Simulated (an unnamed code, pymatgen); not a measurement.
# Cd₃Mo: diffraction from a script

Wanted: positions, intensities and indices of the lines of Cd3Mo. A made-up structure: cell and coordinates come from a PBE relaxation of a made-up starting structure.

Library: pymatgen 2026.9.24; kinematic powder X-ray diffraction, neutral independent atoms without anomalous dispersion, Lorentz-polarisation factor of an unpolarised beam without monochromator.

## Run 1: X-rays of λ = 0.3542 Å

Contents of run.py:

```python
from pymatgen.analysis.diffraction.xrd import XRDCalculator
from pymatgen.core import Lattice, Structure

s = Structure.from_spacegroup(
    "Pm-3m", Lattice.cubic(4.24553),
    ["Cd", "Mo"],
    [[0.5, 0.5, 0],
     [0, 0, 0]], tol=1e-3)
print(s.composition.formula, "|", len(s), "sites | density %.3f g/cm^3" % s.density)
calc = XRDCalculator(wavelength=0.3542)
pat = calc.get_pattern(s, two_theta_range=(0, 19))
from math import pi
print("  2theta        Q        d        I  hkl")
for tt, d, i, hkls in zip(pat.x, pat.d_hkls, pat.y, pat.hkls):
    if i >= 1:
        print(f"{tt:8.3f} {2 * pi / d:8.4f} {d:8.4f} {i:8.2f}  " + " ".join("(" + " ".join(map(str, h["hkl"])) + ")x%d" % h["multiplicity"] for h in hkls))
```

```console
$ python run.py
```

```text
Cd3 Mo1 | 4 sites | density 9.400 g/cm^3
  2theta        Q        d        I  hkl
   8.287   2.5634   2.4512   100.00  (1 1 1)x8
   9.571   2.9599   2.1228    50.77  (2 0 0)x6
  13.552   4.1859   1.5010    36.84  (2 2 0)x12
  15.905   4.9084   1.2801    44.92  (3 1 1)x24
  16.617   5.1267   1.2256    13.04  (2 2 2)x8
```

Time and hardware: 1.4 s on 4 threads of Arm Neoverse V1, with other jobs on the host, peak memory 0.19 GiB.

5 lines are printed; the strongest is 111 at 8.29° (d = 2.451 Å).

## Run 2: X-rays of λ = 0.3542 Å, another structure (Cd3Mo, I4/mmm)

Contents of sample.cif:

```cif
data_sample
_cell_length_a 4.17877
_cell_length_b 4.17877
_cell_length_c 8.95395
_cell_angle_alpha 90.0000
_cell_angle_beta 90.0000
_cell_angle_gamma 90.0000
_space_group_name_H-M_alt 'I4/mmm'
_space_group_IT_number 139
loop_
_space_group_symop_operation_xyz
  'x,y,z'
  '-x,-y,-z'
  '-y,x,z'
  'y,-x,-z'
  '-x,-y,z'
  'x,y,-z'
  'y,-x,z'
  '-y,x,-z'
  'x,-y,-z'
  '-x,y,z'
  '-y,-x,-z'
  'y,x,z'
  '-x,y,-z'
  'x,-y,z'
  'y,x,-z'
  '-y,-x,z'
  'x+1/2,y+1/2,z+1/2'
  '-x+1/2,-y+1/2,-z+1/2'
  '-y+1/2,x+1/2,z+1/2'
  'y+1/2,-x+1/2,-z+1/2'
  '-x+1/2,-y+1/2,z+1/2'
  'x+1/2,y+1/2,-z+1/2'
  'y+1/2,-x+1/2,z+1/2'
  '-y+1/2,x+1/2,-z+1/2'
  'x+1/2,-y+1/2,-z+1/2'
  '-x+1/2,y+1/2,z+1/2'
  '-y+1/2,-x+1/2,-z+1/2'
  'y+1/2,x+1/2,z+1/2'
  '-x+1/2,y+1/2,-z+1/2'
  'x+1/2,-y+1/2,z+1/2'
  'y+1/2,x+1/2,-z+1/2'
  '-y+1/2,-x+1/2,z+1/2'
loop_
_atom_site_label
_atom_site_type_symbol
_atom_site_fract_x
_atom_site_fract_y
_atom_site_fract_z
_atom_site_occupancy
  Cd1 Cd 0.500000 0.500000 0.000000 1
  Cd2 Cd 0.500000 0.000000 0.250000 1
  Mo1 Mo 0.000000 0.000000 0.000000 1
```

Changes to run.py:

```diff
@@ -2 +2 @@
-from pymatgen.core import Lattice, Structure
+from pymatgen.core import Structure
@@ -4,5 +4 @@
-s = Structure.from_spacegroup(
-    "Pm-3m", Lattice.cubic(4.24553),
-    ["Cd", "Mo"],
-    [[0.5, 0.5, 0],
-     [0, 0, 0]], tol=1e-3)
+s = Structure.from_file("sample.cif")
```

```console
$ python run.py
```

```text
Cd6 Mo2 | 8 sites | density 9.201 g/cm^3
  2theta        Q        d        I  hkl
   8.236   2.5478   2.4661   100.00  (1 1 2)x8
   9.076   2.8069   2.2385    19.27  (0 0 4)x2
   9.725   3.0072   2.0894    31.87  (2 0 0)x4
  13.317   4.1136   1.5274    25.49  (2 0 4)x8
  13.769   4.2528   1.4774    11.51  (2 2 0)x4
  15.280   4.7168   1.3321    16.70  (1 1 6)x8
  16.065   4.9576   1.2674    28.55  (3 1 2)x16
  16.515   5.0956   1.2331    13.09  (2 2 4)x8
  18.209   5.6138   1.1192     2.40  (0 0 8)x2
```

Run time: 1.4 s on 4 threads of Arm Neoverse V1, with other jobs on the host, peak memory 0.19 GiB.

9 lines are printed; the strongest is 112 at 8.24° (d = 2.466 Å).

**Reading.** The cell of run 1 is cubic, Pm-3m. In the true structure no condition holds for general hkl: the lattice is primitive. The space group sets no further condition on zones or rows. Absences alone leave P23, Pm-3, P432, P-43m and Pm-3m; intensities must choose among them. Among the listed lines only 111 and 311 break h+k+l=2n, so the primitive lattice rests on few lines. The listed lines don't settle it: they also obey conditions that the true group lacks (for one, hkl: h, k, l all odd or all even), since the lines that break them are weak, overlapped or out of range. Groups such as F23, Fm-3, F432, F-43m, Fm-3m, Pn-3, Pn-3m and Pa-3, each with conditions of its own, can't be excluded from this list. The lines of run 1 alone also index on a smaller cell.

[Logs are printed without paths, hosts, clocks, repeated set-up lines and the standing remarks that a program may print on its own settings, such as how far it seeks lower states.]

[A formula made up here can match a known compound.]
